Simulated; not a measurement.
# Te2Mo (2H monolayer): a sound gap and some common mistakes

Aim: a reference run on Te2Mo (2H monolayer), then inputs with one mistake each.

Main program and level: unnamed code; DFT, PBE, plane waves, PAW.

## Step 1: The starting structure

The cell holds 3 atoms: 1 Mo and 2 Te. Its edges and angles: a = 3.555 Å, b = 3.555 Å, c = 31.534 Å, α = 90.0°, β = 90.0°, γ = 120.0°. Vacuum lies along c.

The structure was relaxed with PBE. The runs that relaxed it are not among those shown. Spin-orbit coupling is left out unless a step names it. The default PAW set here is soft_2. Its files were made with PBE. The Coulomb interaction is cut off across the vacuum.

## Step 2: The sound run: PBE bands

Levels along a band path, at the cheap level, show where the edges lie and whether the meshes to come will hold them.

Input file input.yaml:

```yaml
crystal:
  lattice:
    - [3.5550790444, 0.0, 0.0]
    - [-1.7775395222, 3.0787887649, 0.0]
    - [0.0, 0.0, 31.5341825584]
  atoms:
    - { symbol: Mo, position: [0.3333333333, 0.6666666667, 0.2854045759] }
    - { symbol: Te, position: [0.6666666667, 0.3333333333, 0.3427368186] }
    - { symbol: Te, position: [0.6666666667, 0.3333333333, 0.2280723333] }
  periodic: [true, true, false]
kpoints:
  mp_grid: { grid: [12, 12, 1] }
  band_path:
    path:
      - [0, 0, 0]
      - [0.5, 0, 0]
      - [0.3333333333333, 0.3333333333333, 0]
      - [0, 0, 0]
    npoints: 10
hamiltonian:
  xc: pbe
scf:
  occupations: { method: fermi_dirac, width: 0.02 }
  n_extra_bands: 5
output:
  eigenvalues: true
  forces: true
  stress: true
  write_density: true
  write_potential: true
  elf: true
  volumetric_format: npy
```

The run is started by

```sh
$ dft run input.yaml --threads 2 --pin off --max-ram 92160MiB --backend cuda --events-out ev --progress --plain --runs-dir out --devices 1 --max-vram 13GiB  # rebuilt from the run's record
```

Numbers of over 12 decimals in the logs are rounded to 6 here.

The log of the run:

```text
scf.n_extra_bands = 5 over 23 filled bands (N_el = 46.0): the run solves 28 bands
GPUs: using 1 of 1 available (devices: 1).
Engine: dft, x86_64-unknown-linux-gnu
Pseudopotentials: kind: paw
Pseudopotential: Mo, paw, valence charge 14, recommended cutoff 420 eV (normal), Mo.paw
Pseudopotential: Te, paw, valence charge 16, recommended cutoff 420 eV (normal), Te.paw
Functional definition: PBE
  parameter kappa = 0.804
  parameter beta = 0.066725
  exchange = pbe_x(kappa = kappa, mu = beta*pi^2/3)
  correlation = pbe_c(beta = beta)
device memory: the entry about to start is reckoned to put 2.8 GiB on a device that reports 72.7 GiB free (of which the cap on the GPU budget leaves the run 13.0 GiB)
GPU FFT provider: cuFFT
GPU libraries: cuBLAS 13.8.2, cuFFT 12.4.0, cuSOLVER 12.3.4
Crystal: 3 atoms, lattice volume = 345.152 Å³
Basis set: ecut = 420 eV, 6639 PW (Γ), exchange–correlation on 48×48×432 points (8 copies of the dense FFT grid, shifted against one another)
Bands: 28, of which v1, the nominal top of the filled ones, is band 23 counted from 1 (22 counted from 0)
Symmetry: 12 space group operations
Space group: P-6m2 (ITA 187), of the structure as read, at distance tolerance 7.0e-5 Å
k-points: 19 of 144 (time reversal used)
Non-local potential: Mo, projectors of the file, l = 0: 3, l = 1: 2, l = 2: 2, l = 3: 1
Non-local potential: Te, projectors of the file, l = 0: 2, l = 1: 2, l = 2: 2, l = 3: 2
PAW form: soft (Blöchl's): semilocal exchange-correlation on the pseudo side does not see the compensation charge
PAW one-centre angular grid: Mo, 590 points (default); XC on 64 Gauss nodes
PAW one-centre angular grid: Te, 590 points (default); XC on 64 Gauss nodes
Initial density: superposition of atomic densities (neutral atoms: chi_scale 0, normalization atom), corrected by the library's trained network
Initial wavefunctions: pseudopotential atomic-orbital guess
GPU buffer pool allocated for 124416 grid points (all kernels)
GPU transforms: local potential and band sums: pruned to the plane-wave sphere, on 24×24×216
Functional: x = pbe(κ = 0.804, μ = 0.219515), c = pbe(β = 0.066725)
SCF iter   1: F=—  HF=-18916.720882 eV  |F-HF|=—  |Δ(HF+E_count)|=         —  Δρ=2.22e-3  dr2=5.99e-3  ethr=1.77e-3  ⟨swp⟩=18.3  Hψ=4284  notcnv=0
preconditioner: auto → Resta (q_TF=auto, 1.950 Å⁻¹)  ε∞=2.4  [insulator: Δε(μ)=1.091 eV  Ē_g=7.159 eV  σ=0.020 eV  W_gap=1.00  n_scr=18 (ndim 8)  ℏωp=8.5 eV  f_vac=0.755  D(μ)=0.00/eV (n_scr^D=0)  ε∞_Penn≈2.4  vacuum switching on, ρ_ref=3.7e-3 e/Å³]
SCF iter   2: F=—  HF=-18916.726531 eV  |F-HF|=—  |Δ(HF+E_count)|=   5.65e-3  Δρ=1.18e-3  dr2=1.63e-3  ethr=1.30e-5  ⟨swp⟩=4.8  Hψ=1532  notcnv=0
SCF iter   3: F=—  HF=-18916.729499 eV  |F-HF|=—  |Δ(HF+E_count)|=   2.97e-3  Δρ=5.21e-4  dr2=2.60e-3  ethr=3.54e-6  ⟨swp⟩=4.2  Hψ=1125  notcnv=0
SCF iter   4: F=—  HF=-18916.729061 eV  |F-HF|=—  |Δ(HF+E_count)|=   4.38e-4  Δρ=1.50e-4  dr2=2.07e-4  ethr=3.54e-6  ⟨swp⟩=2.8  Hψ=816  notcnv=0
SCF iter   5: F=—  HF=-18916.729136 eV  |F-HF|=—  |Δ(HF+E_count)|=   7.49e-5  Δρ=4.26e-5  dr2=9.17e-6  ethr=4.51e-7  ⟨swp⟩=2.4  Hψ=758  notcnv=0
SCF iter   6: F=—  HF=-18916.729452 eV  |F-HF|=—  |Δ(HF+E_count)|=   3.16e-4  Δρ=7.97e-6  dr2=3.57e-7  ethr=1.99e-8  ⟨swp⟩=3.3  Hψ=975  notcnv=0
SCF iter   7: F=-18916.729452 eV  HF=-18916.729452 eV  |F-HF|=2.97e-8  |Δ(HF+E_count)|=   5.91e-7  Δρ=1.70e-6  dr2=1.59e-8  ethr=2.17e-10  ⟨swp⟩=19.8  Hψ=5472  notcnv=0
SCF 1 converged in 7 iterations: F = -18916.729452 eV  dr2 = 1.59e-8
[...]
device memory: the entry about to start is reckoned to put 2.0 GiB on a device that reports 75.3 GiB free (of which the cap on the GPU budget leaves the run 13.0 GiB)
NSCF: frozen V_eff on 31 k-points
SCF converged after 7 iterations
Free energy (F): -18916.729452 eV
Harris-Foulkes:  -18916.729452 eV  (|F-HF|=2.97e-8)
Internal energy: -18916.729452 eV  (E = F + TS)
E sigma→0 (E₀):  -18916.729452 eV
Fermi energy:    -4.330417 eV
--- Per-component energies (eV) ---
  E_band       = -1360.372846
  E_kinetic    = 802.725798
  E_local      = -109092.897415  (includes V_loc(G=0)·N_el)
  E_nonlocal   = -476.426315
  E_hartree    = 54374.283695
  E_xc         = -431.952453
  E_vxc        = -437.154644  (∫ρ·V_xc dr)
  E_paw        = -12526.919314  (= ΣΔE_a)
  E_vpaw       = -905.179589  (= ΣTr[D̂ρ^β])
  E_aug_tail   = -0.000322  (compensation charges beyond the density's cutoff)
  E_ewald      = 48434.456874
  E_smearing   = -0.000000  (= −TS)
  E_closure    = -0.000000  (closes the sum)
  Σ components = -18916.729452   (vs F -18916.729452, Δ=0.00e0)
--- Forces (eV/Å), atoms counted from 1 ---
  atom   1  Mo     0.00000000     0.00000000     0.00000000
  atom   2  Te    -0.00000000     0.00000000    -0.00023453
  atom   3  Te    -0.00000000     0.00000000     0.00023453
  max |Σ_I F_I| component: 1.85e-17 eV/Å
--- 2D stress c σ (N/m, compression-positive) ---
       -0.004159       0.000000       0.000000
        0.000000      -0.004159       0.000000
        0.000000       0.000000       0.000000
  P = ½ c Tr σ = -0.0042 N/m
--- Band table (eV; the first three rows and the last of 19) ---
  k-point 0: bands = [... 19 lower, -6.5070, -5.7407, -5.7407, -5.3198, -1.8304 (-1.8304°), -1.8304 (-1.8304°), -1.5602, -1.5602, ... 1 higher]
  k-point 1: bands = [... 19 lower, -6.4301, -5.8661, -5.6523, -5.3291, -2.2165, -2.1011, -1.7619 (-1.7619°), -1.7489, ... 1 higher]
  k-point 2: bands = [... 19 lower, -6.2123, -6.1740, -5.6899, -5.4114, -2.9224, -2.7119, -2.2287, -1.5705, ... 1 higher]
  k-point 18: bands = [... 19 lower, -7.7807, -7.7759, -6.5922, -4.8694, -3.7916, -2.9897, -2.3725, -0.8673, ... 1 higher]
  ° read free of the cell's end (the report's vacuum.weakly_bound_levels)
```

The job ended after 12 s (1 × NVIDIA H100 80GB HBM3 (shared by 6 runs) with 2 threads of AMD EPYC 7R13 (Zen 3), shared host; peak memory 1.1 GiB).

The column dr2 measures how far the density is from self-consistency, as an energy; F and HF (Harris–Foulkes) agree once it is small.

Numbers from this step:

| Item | Value |
| --- | --- |
| filled bands | 23 |
| gap | 1.078 eV |
| valence top at | K |
| conduction bottom at | K |
| least direct gap | 1.078 eV |

The gap is direct, at (0.333, 0.333, 0.000).

## Step 3: Faulty input 1

input.yaml, the sections that differ from step 2:

```yaml
kpoints:
  mp_grid: { grid: [12, 12, 1] }
  band_path:
    path: [[0.0, 0.0, 0.0], [0.5, 0.0, 0.0], [0.3333333333, 0.3333333333, 0.0]]
    npoints: 1
scf:
  occupations: { method: fermi_dirac, width: 0.05 }
  n_extra_bands: 5
  max_iter: 60
output:
  eigenvalues: true
  forces: true
  stress: true
total_charge: -1
# crystal, hamiltonian: as in step 2
```

The log of the run:

```text
scf.n_extra_bands = 5 over 24 filled bands (N_el = 47.0): the run solves 29 bands
GPUs: using 1 of 1 available (devices: 1).
Engine: dft, x86_64-unknown-linux-gnu
Pseudopotentials: kind: paw
Pseudopotential: Mo, paw, valence charge 14, recommended cutoff 420 eV (normal), Mo.paw
Pseudopotential: Te, paw, valence charge 16, recommended cutoff 420 eV (normal), Te.paw
Functional definition: PBE
  parameter kappa = 0.804
  parameter beta = 0.066725
  exchange = pbe_x(kappa = kappa, mu = beta*pi^2/3)
  correlation = pbe_c(beta = beta)
device memory: the entry about to start is reckoned to put 2.8 GiB on a device that reports 66.4 GiB free (of which the cap on the GPU budget leaves the run 13.0 GiB)
GPU FFT provider: cuFFT
GPU libraries: cuBLAS 13.8.2, cuFFT 12.4.0, cuSOLVER 12.3.4
Crystal: 3 atoms, lattice volume = 345.152 Å³
Basis set: ecut = 420 eV, 6639 PW (Γ), exchange–correlation on 48×48×432 points (8 copies of the dense FFT grid, shifted against one another)
Bands: 29, of which v1, the nominal top of the filled ones, is band 24 counted from 1 (23 counted from 0)
Symmetry: 12 space group operations
Space group: P-6m2 (ITA 187), of the structure as read, at distance tolerance 7.0e-5 Å
k-points: 19 of 144 (time reversal used)
Non-local potential: Mo, projectors of the file, l = 0: 3, l = 1: 2, l = 2: 2, l = 3: 1
Non-local potential: Te, projectors of the file, l = 0: 2, l = 1: 2, l = 2: 2, l = 3: 2
PAW form: soft (Blöchl's): semilocal exchange-correlation on the pseudo side does not see the compensation charge
PAW one-centre angular grid: Mo, 590 points (default); XC on 64 Gauss nodes
PAW one-centre angular grid: Te, 590 points (default); XC on 64 Gauss nodes
Initial density: superposition of atomic densities (neutral atoms scaled as one to the charged cell's electrons: chi_scale 0, normalization atom), corrected by the library's trained network
Initial wavefunctions: pseudopotential atomic-orbital guess
GPU buffer pool allocated for 124416 grid points (all kernels)
GPU transforms: local potential and band sums: pruned to the plane-wave sphere, on 24×24×216
Functional: x = pbe(κ = 0.804, μ = 0.219515), c = pbe(β = 0.066725)
SCF iter   1: F=—  HF=-20991.370651 eV  |F-HF|=—  |Δ(HF+E_count)|=         —  Δρ=8.01e-1  dr2=1.93e5  ethr=1.77e-3  ⟨swp⟩=54.8  Hψ=20903  notcnv=0  defer=31
preconditioner: auto → LDOS  [metal: Δε(μ)=0.021 eV  Ē_g=10.151 eV  σ=0.050 eV  W_gap=0.10  n_scr=18 (ndim 8)  ℏωp=13.7 eV  f_vac=0.755  D(μ)=3.95/eV (n_scr^D=14)  β→1.0]
SCF iter   2: F=—  HF=-88626.045301 eV  |F-HF|=—  |Δ(HF+E_count)|=    6.76e4  Δρ=1.47e0  dr2=7.24e4  ethr=1.77e-3  ⟨swp⟩=46.0  Hψ=31178  notcnv=209  defer=86
SCF iter   3: F=—  HF=-48891.486387 eV  |F-HF|=—  |Δ(HF+E_count)|=    3.97e4  Δρ=7.69e-1  dr2=3.58e4  ethr=1.77e-3  ⟨swp⟩=46.0  Hψ=35028  notcnv=307  defer=71
SCF iter   4: F=—  HF=-34510.231238 eV  |F-HF|=—  |Δ(HF+E_count)|=    1.44e4  Δρ=3.48e-1  dr2=1.66e4  ethr=1.77e-3  ⟨swp⟩=44.0  Hψ=18017  notcnv=12  defer=94
SCF iter   5: F=—  HF=-27193.732789 eV  |F-HF|=—  |Δ(HF+E_count)|=    7.32e3  Δρ=1.90e-1  dr2=8.92e3  ethr=1.77e-3  ⟨swp⟩=34.1  Hψ=12391  notcnv=0  defer=102
SCF iter   6: F=—  HF=-22203.430092 eV  |F-HF|=—  |Δ(HF+E_count)|=    4.99e3  Δρ=1.03e-1  dr2=3.46e3  ethr=1.77e-3  ⟨swp⟩=38.1  Hψ=13750  notcnv=0  defer=99
SCF iter   7: F=—  HF=-21995.087886 eV  |F-HF|=—  |Δ(HF+E_count)|=    2.08e2  Δρ=1.08e-1  dr2=3.33e3  ethr=1.77e-3  ⟨swp⟩=18.5  Hψ=5872  notcnv=0  defer=95
SCF iter   8: F=—  HF=-20927.344491 eV  |F-HF|=—  |Δ(HF+E_count)|=    1.07e3  Δρ=8.16e-2  dr2=2.15e3  ethr=1.77e-3  ⟨swp⟩=23.9  Hψ=7841  notcnv=1  defer=101
SCF iter   9: F=—  HF=-20560.144593 eV  |F-HF|=—  |Δ(HF+E_count)|=    3.67e2  Δρ=7.61e-2  dr2=1.77e3  ethr=1.77e-3  ⟨swp⟩=13.8  Hψ=3898  notcnv=2  defer=90
SCF iter  10: F=—  HF=-20008.650862 eV  |F-HF|=—  |Δ(HF+E_count)|=    5.51e2  Δρ=6.38e-2  dr2=1.19e3  ethr=1.77e-3  ⟨swp⟩=12.2  Hψ=4442  notcnv=0  defer=96
[...]
SCF iter  30: F=—  HF=-18951.648006 eV  |F-HF|=—  |Δ(HF+E_count)|=    2.95e0  Δρ=1.71e-2  dr2=2.66e1  ethr=1.77e-3  ⟨swp⟩=10.3  Hψ=2756  notcnv=0  defer=17
SCF iter  31: F=—  HF=-18951.709860 eV  |F-HF|=—  |Δ(HF+E_count)|=   6.19e-2  Δρ=1.53e-2  dr2=3.70e1  ethr=2.13e-6  ⟨swp⟩=20.2  Hψ=7482  notcnv=0
Mixer restart at iter 31: flushing history
iteration 31: the SCF's residuals had fallen too slowly under its mixing. It goes on by minimising its free energy, and can end on another state than longer mixing would; under `scf.algorithm: density_mixing` no SCF does so, but by `scf.convergence.dm_fallback`
SCF iter  32: F=—  HF=-18951.217894 eV  |F-HF|=—  |Δ(HF+E_count)|=   4.92e-1  Δρ=7.55e-3  dr2=1.23e1  ethr=2.13e-6  ⟨swp⟩=10.7  Hψ=7136  notcnv=0
SCF iter  33: F=—  HF=-18951.233359 eV  |F-HF|=—  |Δ(HF+E_count)|=   1.55e-2  Δρ=9.93e-4  dr2=3.19e-2  ethr=2.13e-6  ⟨swp⟩=14.1  Hψ=5509  notcnv=0
SCF iter  34: F=—  HF=-18951.257295 eV  |F-HF|=—  |Δ(HF+E_count)|=   2.39e-2  Δρ=8.34e-5  dr2=5.23e-5  ethr=2.13e-6  ⟨swp⟩=11.9  Hψ=4123  notcnv=0
SCF iter  35: F=—  HF=-18951.257474 eV  |F-HF|=—  |Δ(HF+E_count)|=   1.79e-4  Δρ=2.30e-5  dr2=3.54e-6  ethr=1.11e-7  ⟨swp⟩=4.7  Hψ=2592  notcnv=0
SCF iter  36: F=—  HF=-18951.257473 eV  |F-HF|=—  |Δ(HF+E_count)|=   1.08e-6  Δρ=6.41e-6  dr2=3.49e-7  ethr=7.53e-9  ⟨swp⟩=2.7  Hψ=1841  notcnv=0
SCF iter  37: F=-18951.257473 eV  HF=-18951.257473 eV  |F-HF|=5.57e-9  |Δ(HF+E_count)|=   8.87e-8  Δρ=1.11e-6  dr2=7.87e-9  ethr=2.13e-10  ⟨swp⟩=4.7  Hψ=2623  notcnv=0
SCF iter  38: F=-18951.257473 eV  HF=-18951.257473 eV  |F-HF|=5.52e-9  |Δ(HF+E_count)|=  9.46e-11  Δρ=1.10e-6  dr2=7.84e-9  ethr=1.67e-11  ⟨swp⟩=4.2  Hψ=4036  notcnv=0
Error: refused after 38 iterations: slab_electrons_in_vacuum = 4.59e-2 (threshold 2.00e-6); the slab's electrons stand far out in the vacuum outside it, from a quarter of the vector that does not repeat out to the cut: the filled states' density there falls by a factor of e over 2.1 Å, as of electrons bound by 0.2 eV, and 4.59e-2 e/Å² stand a quarter out or further, so that its energy and levels can hang on that vect [...]
```

Wall time 17 s (1 × NVIDIA H100 80GB HBM3 (shared by 6 runs) with 2 threads); peak memory 0.99 GiB.

What is the fault?

Residual by cycle:

cycle, log10 residual and a bar from the least value:
```
        1        5.3 ##############################
        4        4.2 ############################
        8        3.3 ##########################
       11        2.5 ########################
       14        3.1 #########################
       18        2.4 ########################
       21        5.2 ##############################
       25        1.9 #######################
       28        1.5 ######################
       31        1.6 ######################
       35       -5.5 ######
       38       -8.1
```

The run ended with an error.

After 38 cycles the residual stands at 7.8e-9, still falling.

The program's message: “Error: refused after 38 iterations: slab_electrons_in_vacuum = 4.59e-2 (threshold 2.00e-6); the slab's electrons stand far out in the vacuum outside it, from a quarter of the vector that does not repe …”

The fault: a charged cell. The added or removed charge fills or empties states, and the cell is no longer the neutral crystal; it is another system.

## Step 4: Faulty input 2

input.yaml, the sections that differ from step 3:

```yaml
kpoints:
  mp_grid: { grid: [3, 3, 1] }
scf:
  occupations: { method: fermi_dirac, width: 0.02 }
  n_extra_bands: 5
# crystal, hamiltonian, output: as in step 3
# total_charge: removed
```

The log of the run:

```text
[...]
GPUs: using 1 of 1 available (devices: 1).
[...]
GPU FFT provider: cuFFT
GPU libraries: cuBLAS 13.8.2, cuFFT 12.4.0, cuSOLVER 12.3.4
Crystal: 3 atoms, lattice volume = 345.152 Å³
Basis set: ecut = 420 eV, 6639 PW (Γ), exchange–correlation on 48×48×432 points (8 copies of the dense FFT grid, shifted against one another)
Bands: 28, of which v1, the nominal top of the filled ones, is band 23 counted from 1 (22 counted from 0)
Symmetry: 12 space group operations
[...]
k-points: 3 of 9 (time reversal used)
[...]
GPU buffer pool allocated for 124416 grid points (all kernels)
[...]
SCF iter   1: F=—  HF=-18916.855435 eV  |F-HF|=—  |Δ(HF+E_count)|=         —  Δρ=5.17e-3  dr2=1.52e-1  ethr=1.77e-3  ⟨swp⟩=17.3  Hψ=684  notcnv=0
[...]
SCF iter   8: F=-18916.844176 eV  HF=-18916.844176 eV  |F-HF|=1.39e-8  |Δ(HF+E_count)|=   3.01e-7  Δρ=2.92e-6  dr2=3.45e-8  ethr=2.17e-10  ⟨swp⟩=15.3  Hψ=474  notcnv=0
SCF 1 converged in 8 iterations: F = -18916.844176 eV  dr2 = 3.45e-8
[...]
SCF converged after 8 iterations
Free energy (F): -18916.844176 eV
[...]
Internal energy: -18916.844176 eV  (E = F + TS)
E sigma→0 (E₀):  -18916.844176 eV
Fermi energy:    -4.201029 eV
[...]
--- Forces (eV/Å), atoms counted from 1 ---
  atom   1  Mo     0.00000000    -0.00000000     0.00000000
  atom   2  Te    -0.00000000     0.00000000    -0.16840160
  atom   3  Te    -0.00000000     0.00000000     0.16840160
  max |Σ_I F_I| component: 9.25e-18 eV/Å
--- 2D stress c σ (N/m, compression-positive) ---
       -0.129514       0.000000       0.000000
        0.000000      -0.129514       0.000000
        0.000000       0.000000       0.000000
  P = ½ c Tr σ = -0.1295 N/m
--- Band table (eV) ---
  k-point 0: bands = [... 19 lower, -6.3706, -5.6615, -5.6615, -5.2673, -1.8099 (-1.8099°), -1.8099 (-1.8099°), -1.5233, -1.5233, ... 1 higher]
  k-point 1: bands = [... 19 lower, -6.7945, -6.2978, -5.7132, -5.4736, -3.3081, -3.0346, -2.1842, -1.2562, ... 1 higher]
  k-point 2: bands = [... 19 lower, -7.7929, -7.7256, -6.5553, -4.7160, -3.6861, -2.9281, -2.2210, -0.7908, ... 1 higher]
  ° read free of the cell's end (the report's vacuum.weakly_bound_levels)
```

Wall time 8.4 s (1 × NVIDIA H100 80GB HBM3 (shared by 6 runs) with 2 threads); peak memory 0.96 GiB; 2.6 s of CPU time.

It printed:

```
Fermi energy     : -4.201 eV
gap              : 1.030 eV
least direct gap : 1.030 eV
```

What is the fault?

The run ended normally, though the input holds a fault or crude settings.

The fault: gap read off a coarse mesh, no band path. The gap is then the least over a few points, which may miss the edges; the density is rough too. The gap by band count reads 1.03 eV against 1.08 eV.

(Part 1 of 2 ends here.)

[Paths, hosts, dates, memory and timing lines, banners, echoed tables and standing remarks are left out of the program output.]

[Logs are printed without paths, hosts, clocks, repeated set-up lines and the standing remarks that a program may print on its own settings, such as how far it seeks lower states.]

[Runs of the session that timed out or met a known fault of the program may be left out.]

[Cells called generated may have been cut or substituted from an entry of the Crystallography Open Database or the Materials Project.]

[Hosts, paths, dates, database ids (printed as entryN), source tags and the programs' standing remarks are cut or masked in the printed files.]
